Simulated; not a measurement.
# Alpha-Al2Se3 ferroelectric layer monolayer in a perpendicular field, part 2 of 2

What dipole does a perpendicular field induce in the alpha-Al2Se3 ferroelectric layer monolayer, and does the gap follow? A positive field points along +c.

Plane-wave DFT, PBE-D3(BJ), built-in PAW.

So far. Step 2 (Relaxation): The lattice constant a goes from 3.790 to 3.742 Å.

## Step 3: Single point, field 0

A sawtooth potential applies the field, turning back in the middle of the vacuum. With the dipole correction the typed value is the field outside the slab. The induced dipole is small, so the SCF threshold is tight.

The cell differs from the one that the last finished run ended in (c 44.212 → 24.255 Å).

File input.yaml:

```yaml
crystal:
  lattice:
    - [3.7423918312, 0.0, 0.0]
    - [-1.8711959156, 3.2410063967, 0.0]
    - [0.0, 0.0, 24.2547816958]
  atoms:
    - { symbol: Se, position: [0.0, 0.0, 0.3710608536] }
    - { symbol: Al, position: [0.3333333333, 0.6666666667, 0.4181419175] }
    - { symbol: Se, position: [0.3333333333, 0.6666666667, 0.5134513445] }
    - { symbol: Al, position: [0.6666666667, 0.3333333333, 0.5781877002] }
    - { symbol: Se, position: [0.0, 0.0, 0.6289391464] }
kpoints:
  mp_grid: { grid: [12, 12, 1] }
  band_path:
    path: [[0, 0, 0], [0.5, 0, 0], [0.33333333, 0.33333333, 0], [0, 0, 0]]
    npoints: 16
hamiltonian:
  xc: pbe
  dispersion: d3bj
scf:
  occupations: { method: fermi_dirac, width: 0.02585 }
  convergence: { dr2_threshold: 1.0e-10 }
efield:
  axis: 3
  dipole_correction: true
  ramp_position: 0.97
  ramp_width: 0.06
  amplitude: 0
output:
  dos: { projected: true, e_range: [-6, 5] }
  write_potential: true
  write_density: true
  volumetric_format: npy
  elf: true
```

On the command line:

```
dft run input.yaml --threads 2 --pin off --max-ram 3072MiB --backend cpu --events-out ev --progress --plain --runs-dir out
```

Numbers of over 12 decimals in the logs are rounded to 6 here.

Log:

```text
[...]
Crystal: 5 atoms, lattice volume = 294.189 Å³
Basis set: ecut = 420 eV, 5793 PW (Γ)
Bands: 33, of which v1, the nominal top of the filled ones, is band 27 counted from 1 (26 counted from 0)
Symmetry: 6 space group operations
[...]
k-points: 19 of 144 (time reversal used)
[...]
SCF iter   1: F=—  HF=-17487.693743 eV  |F-HF|=—  |Δ(HF+E_count)|=         —  Δρ=2.05e-3  dr2=2.43e-1  ethr=1.77e-3  p=-0.050 e·Å  D=-3.08e-2 V/Å  ΔV_dip=0.75 eV  dr2_dipole=1.06e-1  V_vac-E_F(+/−)=5.11/4.36 eV  ⟨swp⟩=10.0  Hψ=3272  notcnv=0  defer=1
efield: sawtooth ramp at fractional position 0.9700 (set: `efield.ramp_position`, or a place that a band, a saddle search or an elastic batch's reference lends), width 0.0600; the density the first Hamiltonian is built on has a dipole p = -0.050 e·Å; the dipole correction subtracts the counter field D = -3.08e-2 V/Å, which shifts the + side's vacuum level by +0.75 eV against the − side's; the planar-averaged density in the ramp window peaks in size at 9.6e-6 e/Å³
[...]
SCF iter   2: F=—  HF=-17487.713551 eV  |F-HF|=—  |Δ(HF+E_count)|=   1.98e-2  Δρ=3.54e-3  dr2=4.33e-1  ethr=4.50e-4  p=-0.186 e·Å  D=-1.15e-1 V/Å  ΔV_dip=2.78 eV  dr2_dipole=1.65e-1  V_vac-E_F(+/−)=6.08/3.30 eV  ⟨swp⟩=3.3  Hψ=984  notcnv=0  defer=30
[...]
SCF iter  11: F=-17487.657411 eV  HF=-17487.657411 eV  |F-HF|=4.37e-11  |Δ(HF+E_count)|=  5.09e-11  Δρ=1.34e-7  dr2=5.33e-11  ethr=1.00e-12  p=-0.120 e·Å  D=-7.39e-2 V/Å  ΔV_dip=1.79 eV  dr2_dipole=1.05e-15  V_vac-E_F(+/−)=5.59/3.80 eV  ⟨swp⟩=13.5  Hψ=2288  notcnv=0
SCF 1 converged in 11 iterations: F = -17487.657411 eV  dr2 = 5.33e-11
[...]
NSCF: frozen V_eff on 49 k-points
efield: sawtooth ramp at fractional position 0.9700 (kept from the solve that this one continues, or follows in the run), width 0.0600; the density the first Hamiltonian is built on has a dipole p = -0.120 e·Å; the dipole correction subtracts the counter field D = -7.39e-2 V/Å, which shifts the + side's vacuum level by +1.79 eV against the − side's; the planar-averaged density in the ramp window peaks in size at 7.5e-6 e/Å³
WARN: The output density's exchange-correlation potential varies sharply where the density is thin. Do not read a vacuum level from v_tot or v_xc, or from such a field of the output density. On a cell that repeats whose density bears no net charge and no dipole along the vacuum's axis use v_es (v_loc + v_h of the components); under efield.dipole_correction with no amplitude use v_es + v_field, which holds any externa [...]
SCF converged after 11 iterations
Free energy (F): -17487.657411 eV
[...]
Internal energy: -17487.657411 eV  (E = F + TS)
E sigma→0 (E₀):  -17487.657411 eV
Fermi energy:    0.100582 eV
Dipole field:    D = -0.073913 V/Å  (p = -0.120168 e·Å, saw-weighted, corrected)
Work function:   Φ+ = 5.5947 eV   Φ− = 3.8019 eV
Levels:          The Fermi level and band energies are counted from a zero that moves with the ramp; work functions are not
[...]
--- Band table (eV; the first three rows and the last of 19) ---
  k-point 0: bands = [... 23 lower, -1.2091, -1.2091, -0.7750, -0.7750, 1.1123, 2.3998, 3.2942, 3.5264, ... 2 higher]
  k-point 1: bands = [... 23 lower, -1.5862, -1.4064, -1.1165, -0.7287, 1.5295, 2.7581, 3.2503, 3.7394, ... 2 higher]
  k-point 2: bands = [... 23 lower, -1.9680, -1.7783, -1.5555, -0.7517, 1.9883, 2.7363, 3.2183, 3.9656, ... 2 higher]
  k-point 18: bands = [... 23 lower, -3.5664, -3.3989, -2.7314, -1.1604, 1.3884, 2.4803, 4.0129, 4.0466, ... 2 higher]
```

Run time: 19 s. Hardware: 2 threads of Intel Xeon 6975P-C (Granite Rapids), shared host; peak memory 0.64 GiB.

This step gave:

| Item | Value |
| --- | --- |
| gap on the k-mesh | 1.633 eV |
| dipole along the normal | -0.1202 e·Å |
| gap along the path | 1.629 eV |
| smallest direct gap along the path | 1.887 eV |
| step between the vacuum levels | 1.793 eV |
| ionisation energy, upper face | 6.420 eV |
| electron affinity, upper face | 4.791 eV |
| ionisation energy, lower face | 4.627 eV |
| gap, the smaller of path and mesh | 1.629 eV |

Running mean over a fixed 2.6 Å (it still follows the layers) of the planar mean; the ramp of the sawtooth is left out. Table of electron's electrostatic potential energy less the Fermi level by z:

z (Å), electron's electrostatic potential energy less the Fermi level (eV) and a bar from the least value:
```
      3.0       3.80 #########################
      3.5       3.80 #########################
      4.0       3.80 #########################
      4.5       3.80 #########################
      5.0       3.80 #########################
      5.5       3.79 #########################
      6.0       3.77 #########################
      6.5       3.65 #########################
      7.0       3.10 #######################
      7.5       1.72 ###################
      8.0      -0.10 ##############
      8.5      -2.31 ########
      9.0      -4.08 ###
      9.5      -5.11 
     10.0      -4.62 #
     10.5      -3.49 #####
     11.0      -2.44 #######
     11.5      -1.84 #########
     12.0      -1.74 #########
     12.5      -2.29 ########
     13.0      -3.16 #####
     13.5      -3.83 ####
     14.0      -4.07 ###
     14.5      -3.81 ####
     15.0      -2.90 ######
     15.5      -1.30 ###########
     16.0       0.75 ################
     16.5       2.70 ######################
     17.0       4.28 ##########################
     17.5       5.27 #############################
     18.0       5.52 ##############################
     18.5       5.58 ##############################
     19.0       5.59 ##############################
     19.5       5.59 ##############################
     20.0       5.59 ##############################
     20.5       5.59 ##############################
     21.0       5.59 ##############################
```

The density of states has structure finer than the step of the table below, so its rows give means over 0.25 eV, whole bins alone (the curve runs from -6 to 2.79 eV). Peaks (eV: height): -5.060: 13.4, -4.430: 6.15, -3.660: 8.56, -1.730: 9.79, -1.370: 13.2, 1.390: 5.59, 2.350: 6.48.

Density of states against energy, zero at the Fermi level of the run, which the smearing sets inside the gap; means over each step:

```csv
energy (eV),density of states (states/eV a cell)
-5.75,0.985
-5.50,1.12
-5.25,1.58
-5.00,5.61
-4.75,2.38
-4.50,4.22
-4.25,3.35
-4.00,2.73
-3.75,3.56
-3.50,3.36
-3.25,3.94
-3.00,3.06
-2.75,2.73
-2.50,2.21
-2.25,2.14
-2.00,2.46
-1.75,4.78
-1.50,3.12
-1.25,4.72
-1.00,1.47
-0.75,0.342
-0.50,0
-0.25,0
0.00,0
0.25,0
0.50,0
0.75,0.0815
1.00,0.832
1.25,1.65
1.50,2.90
1.75,2.43
2.00,3.13
2.25,3.42
2.50,2.69
```

Projected DOS per atom over height of the atomic layer and energy from the Fermi level. Layers: Se Al Se Al Se from below.

Values in states/eV, 22 rows by 5 columns, each cell a mean:
```
0.30 0.80 0.30 0.47 0.21
0.49 1.26 0.45 0.47 0.24
0.49 1.11 0.18 0.37 0.17
0.46 1.01 0.09 0.43 0.18
0.16 0.38 0.01 0.13 0.06
0.00 0.00 0.00 0.00 0.00
0.00 0.00 0.00 0.00 0.00
0.00 0.00 0.00 0.00 0.00
0.00 0.00 0.01 0.00 0.01
0.02 0.02 0.50 0.09 0.83
0.11 0.09 1.63 0.11 2.40
0.15 0.13 0.95 0.23 2.26
0.15 0.06 0.77 0.23 0.99
0.21 0.06 0.92 0.32 0.87
0.83 0.10 1.01 0.40 0.69
1.56 0.22 0.90 0.43 0.63
1.64 0.34 0.38 0.28 0.43
1.48 0.44 0.48 0.34 0.51
1.48 0.48 0.67 0.32 0.47
1.16 0.60 1.51 0.60 0.47
0.48 0.21 0.16 0.12 0.12
0.23 0.12 0.26 0.22 0.21
```
Columns: height of the atomic layer (Å) from 9 to 15.3 (not evenly spaced); rows upwards: energy from the Fermi level (eV) from -5.96 to 2.77.

The electronic bands at the labelled points (eV, zero at the Fermi level of the run, which the smearing sets inside the gap):

```csv
point,band 24,band 25,band 26,band 27,band 28,band 29,band 30,band 31
Γ,-1.31,-1.31,-0.88,-0.88,1.01,2.30,3.19,3.43
halfway,-2.67,-2.25,-1.70,-0.98,1.57,2.31,2.88,3.89
M,-3.32,-2.82,-1.71,-1.29,0.80,1.33,1.85,3.65
halfway,-3.50,-3.32,-2.27,-1.36,1.37,2.10,2.88,3.79
K,-3.67,-3.50,-2.83,-1.26,1.29,2.38,3.91,3.95
halfway,-3.51,-2.10,-1.75,-1.47,2.28,2.63,3.34,3.39
Γ,-1.31,-1.31,-0.88,-0.88,1.01,2.30,3.19,3.43
```

Valence density in the ca plane at fractional y = 0.667, with atoms of Al and Se within 0.2 Å of it. It is the smooth field of the valence electrons, not physical close to the nuclei.

Ten steps, logarithmic in the rise over the least value, from '0' (0 e/Å³) to '9' (33 e/Å³), each cell a mean:
```
00000000000000000001111100000000001111110000
00000000000000000001111100000000001112110000
00000000000000000001111100000000000111110000
00000000000000000000111100001111100011100000
00000000000000000000011000112343210000000000
00000000000000000000000000123686310000000000
00000000000000000000000000124897310000000000
00000000000000000000000000123676310000000000
00000000000000000000011100111232110000000000
00000000000000000000111100000111100011100000
```
Columns run along c (16.0 Å, from fractional 0.06 to 0.72 of the cell), rows up along a (3.7 Å). Atoms in or near the plane, at fractional coordinates: Al at (0.42, 0.33), Se at (0.51, 0.33).

Electrostatic potential energy in the ca plane at fractional y = 0.667, with atoms of Al and Se within 0.2 Å of it. With pseudopotentials it is smooth inside the atoms' cores, unlike the true potential.

Ten even steps from '0' (-18 eV) to '9' (5 eV), each cell a mean:
```
99999999999999999987656778899988766666678999
99999999999999999987556788899998765565578999
99999999999999999987666778889888776666789999
99999999999999999988766546787656777778889999
99999999999999999998762001563000478888999999
99999999999999999998740120240131068899999999
99999999999999999998730341130353058899999999
99999999999999999998740110340121168899999999
99999999999999999998763102574101478888999999
99999999999999999988766556788767777777889999
```
Columns run along c (16.0 Å, from fractional 0.06 to 0.72 of the cell; values clipped at the 3rd and 97th percentile), rows up along a (3.7 Å). Atoms in or near the plane, at fractional coordinates: Al at (0.42, 0.33), Se at (0.51, 0.33).

ELF in the ca plane at fractional y = 0.667, with atoms of Al and Se within 0.2 Å of it. It is the smooth field of the valence electrons, not physical close to the nuclei.

Values, 6 rows by 16 columns, each cell a mean:
```
0.00 0.00 0.00 0.00 0.01 0.12 0.55 0.69 0.59 0.13 0.16 0.26 0.50 0.82 0.70 0.34
0.00 0.00 0.00 0.00 0.00 0.10 0.49 0.68 0.61 0.19 0.32 0.41 0.45 0.76 0.65 0.28
0.00 0.00 0.00 0.00 0.00 0.02 0.16 0.47 0.51 0.46 0.72 0.76 0.30 0.33 0.26 0.07
0.00 0.00 0.00 0.00 0.00 0.00 0.03 0.18 0.11 0.53 0.62 0.54 0.29 0.04 0.03 0.01
0.00 0.00 0.00 0.00 0.00 0.00 0.05 0.25 0.19 0.53 0.68 0.64 0.29 0.09 0.06 0.01
0.00 0.00 0.00 0.00 0.00 0.04 0.27 0.57 0.62 0.39 0.66 0.72 0.33 0.50 0.41 0.13
```
Columns run along c (16.0 Å, from fractional 0.06 to 0.72 of the cell), rows up along a (3.7 Å). Atoms in or near the plane, at fractional coordinates: Al at (0.42, 0.33), Se at (0.51, 0.33).

The gap is 1.63 eV, with the valence edge 6.42 eV and the conduction edge 4.79 eV under the upper vacuum level.

## Step 4: Atoms held, field 0.1 V/Å

input.yaml, as its differences from that of step 3:

```diff
@@ -27,5 +27,4 @@
   ramp_width: 0.06
-  amplitude: 0
+  amplitude: 0.1
 output:
-  dos: { projected: true, e_range: [-6, 5] }
   write_potential: true
@@ -33,2 +32 @@
   volumetric_format: npy
-  elf: true
```

Log:

```text
[...]
Crystal: 5 atoms, lattice volume = 294.189 Å³
Basis set: ecut = 420 eV, 5793 PW (Γ)
Bands: 33, of which v1, the nominal top of the filled ones, is band 27 counted from 1 (26 counted from 0)
Symmetry: 6 space group operations
[...]
k-points: 19 of 144 (time reversal used)
[...]
k-point 0: bands = [... 23 lower, -1.2013, -1.2013, -0.7528, -0.7528, 1.0826, 2.4005, 3.1814, 3.4186, ... 2 higher]
  k-point 1: bands = [... 23 lower, -1.5695, -1.3958, -1.0974, -0.7094, 1.4978, 2.7514, 3.1665, 3.5659, ... 2 higher]
  k-point 2: bands = [... 23 lower, -1.9547, -1.7659, -1.5334, -0.7344, 1.9567, 2.7237, 3.1931, 3.7374, ... 2 higher]
  k-point 18: bands = [... 23 lower, -3.5521, -3.4185, -2.7157, -1.1378, 1.3810, 2.4625, 4.0130, 4.0362, ... 2 higher]
[key lines of the parts left out:]
SCF converged after 14 iterations
Free energy (F): -17487.648076 eV
Fermi energy:    0.102174 eV
Dipole field:    D = -0.040925 V/Å  (p = -0.066536 e·Å, saw-weighted, corrected)
```

It took 18 s on 2 threads; peak memory 0.56 GiB; 32 s of CPU time.

The dipole is -0.0665 e·Å, 0.0536 e·Å from its value without field, and the gap 1.594 eV.

## Step 5: Atoms held, field -0.1 V/Å

input.yaml, as its differences from that of step 4:

```diff
@@ -27,3 +27,3 @@
   ramp_width: 0.06
-  amplitude: 0.1
+  amplitude: -0.1
 output:
```

Log:

```text
[...]
Crystal: 5 atoms, lattice volume = 294.189 Å³
Basis set: ecut = 420 eV, 5793 PW (Γ)
Bands: 33, of which v1, the nominal top of the filled ones, is band 27 counted from 1 (26 counted from 0)
Symmetry: 6 space group operations
[...]
k-points: 19 of 144 (time reversal used)
[...]
k-point 0: bands = [... 23 lower, -1.2180, -1.2180, -0.7981, -0.7981, 1.1403, 2.3947, 3.3053, 3.6892, ... 2 higher]
  k-point 1: bands = [... 23 lower, -1.6040, -1.4183, -1.1365, -0.7488, 1.5588, 2.7573, 3.2991, 3.7844, ... 2 higher]
  k-point 2: bands = [... 23 lower, -1.9819, -1.7919, -1.5786, -0.7698, 2.0176, 2.7433, 3.2339, 4.1346, ... 2 higher]
  k-point 18: bands = [... 23 lower, -3.5815, -3.3796, -2.7481, -1.1839, 1.3947, 2.4971, 4.0117, 4.0556, ... 2 higher]
[key lines of the parts left out:]
SCF converged after 13 iterations
Free energy (F): -17487.672107 eV
Fermi energy:    0.097844 eV
Dipole field:    D = -0.106870 V/Å  (p = -0.173749 e·Å, saw-weighted, corrected)
```

It took 22 s on 2 threads; peak memory 0.57 GiB; 41 s of CPU time.

The dipole is -0.174 e·Å, -0.0536 e·Å from its value without field, and the gap 1.662 eV.

## Step 6: Response, atoms held

This step: plane-wave DFT, PBE-D3(BJ), built-in PAW; response to a field along the normal, atoms held.

The dipoles give the slope, and the difference of two potentials shows where the field is screened.

This step gave:

- equivalent conductor thickness p/(ε₀AE): 7.997 Å
- distance between the outer atoms: 6.255 Å

Dipole of the cell against applied field:

```csv
applied field (V/Å),dipole of the cell (e·Å)
-0.1000,-0.174
0.0000,-0.120
0.1000,-0.0665
```

Local field over the applied field, running mean. From the potentials at -0.1 and 0.1 V/Å; running mean over 2.5 Å. Table of local field over applied field by z:

z (Å), local field over applied field and a bar:
```
        5      0.996 ##############################
        6      0.964 #############################
        7      0.796 #######################
        8      0.457 #############
        9      0.166 ###
       10      0.128 ##
       11      0.128 ##
       12      0.063 
       13      0.070 
       14      0.080 #
       15      0.123 ##
       16      0.373 ##########
       17      0.724 #####################
       18      0.944 ############################
       19      0.993 ##############################
       20      0.999 ##############################
```

Electrons, planar mean, per unit field. Induced electron density against z:

| z (Å) | induced electron density (e/Å³ per V/Å) |
| --- | --- |
| 4.5 | 5.6e-6 |
| 5.0 | 1.8e-5 |
| 5.5 | 5.6e-5 |
| 6.0 | 1.7e-4 |
| 6.5 | 4.7e-4 |
| 7.0 | 0.00118 |
| 7.5 | 0.00257 |
| 8.0 | 0.00355 |
| 8.5 | 0.00183 |
| 9.0 | 7.9e-4 |
| 9.5 | 3.0e-5 |
| 10.0 | -0.00190 |
| 10.5 | -5.5e-4 |
| 11.0 | 0.00150 |
| 11.5 | 9.0e-4 |
| 12.0 | 3.2e-4 |
| 12.5 | 2.6e-4 |
| 13.0 | -0.00140 |
| 13.5 | -9.3e-4 |
| 14.0 | 0.00143 |
| 14.5 | 6.4e-4 |
| 15.0 | -6.7e-4 |
| 15.5 | -0.00108 |
| 16.0 | -0.00301 |
| 16.5 | -0.00328 |
| 17.0 | -0.00178 |
| 17.5 | -7.3e-4 |
| 18.0 | -2.7e-4 |
| 18.5 | -9.1e-5 |
| 19.0 | -2.8e-5 |
| 19.5 | -8.6e-6 |
| 20.0 | -2.5e-6 |

The smaller of the gaps on the path and on the k-mesh, counted as 0 under 0.03 eV. Table of gap by applied field:

```
applied field (V/Å)  gap (eV)
            -0.1000      1.66
             0.0000      1.63
             0.1000      1.59
```

By hand: between -0.1 and 0.1 V/Å the dipole changes by 0.1072 e·Å, a slope of 0.5361 e·Å²/V. A perfect conductor of thickness t has p = ε₀AEt, so t = 180.95 × 0.5361 / 12.129 = 8.00 Å (e/ε₀ = 180.95 V·Å, A in Å²).

The induced dipole is that of a conductor 8.00 Å thick.

## Step 7: Results

| Property | Result |
| --- | --- |
| gap without field | 1.63 eV |
| ionisation energy, upper face | 6.42 eV |
| electron affinity, upper face | 4.79 eV |
| step between the vacuum levels | 1.79 eV |
| equivalent conductor thickness, atoms held | 8.00 Å |

**Reading.** The induced dipole equals that of a perfect conductor 8.00 Å thick, while the outer atoms lie 6.25 Å apart; an out-of-plane ε follows only once a thickness t is chosen, by 1 − 1/ε = 8.00 Å / t. The two faces differ: the vacuum level above lies 1.79 eV higher than the one below. The gap goes from 1.63 eV to 1.66 eV at -0.1 V/Å. Semilocal functionals give gaps that are too small, and excitons are not included. Spin-orbit coupling is left out.

[Logs are printed without paths, hosts, clocks, repeated set-up lines and the standing remarks that a program may print on its own settings, such as how far it seeks lower states.]

[Hosts, paths, dates, database ids (printed as entryN), source tags and the programs' standing remarks are cut or masked in the printed files.]

[Maps of the electrostatic potential energy from the program leave out the sawtooth potential of an applied field or a dipole correction, so their vacuum need not be flat; planar profiles and work functions include it.]

[The density of states shown here was stored with 400 of the rows of the run's finer table, so its peaks can read low, often by over a quarter, or be missed, and its means over a window can be off by a tenth or more.]
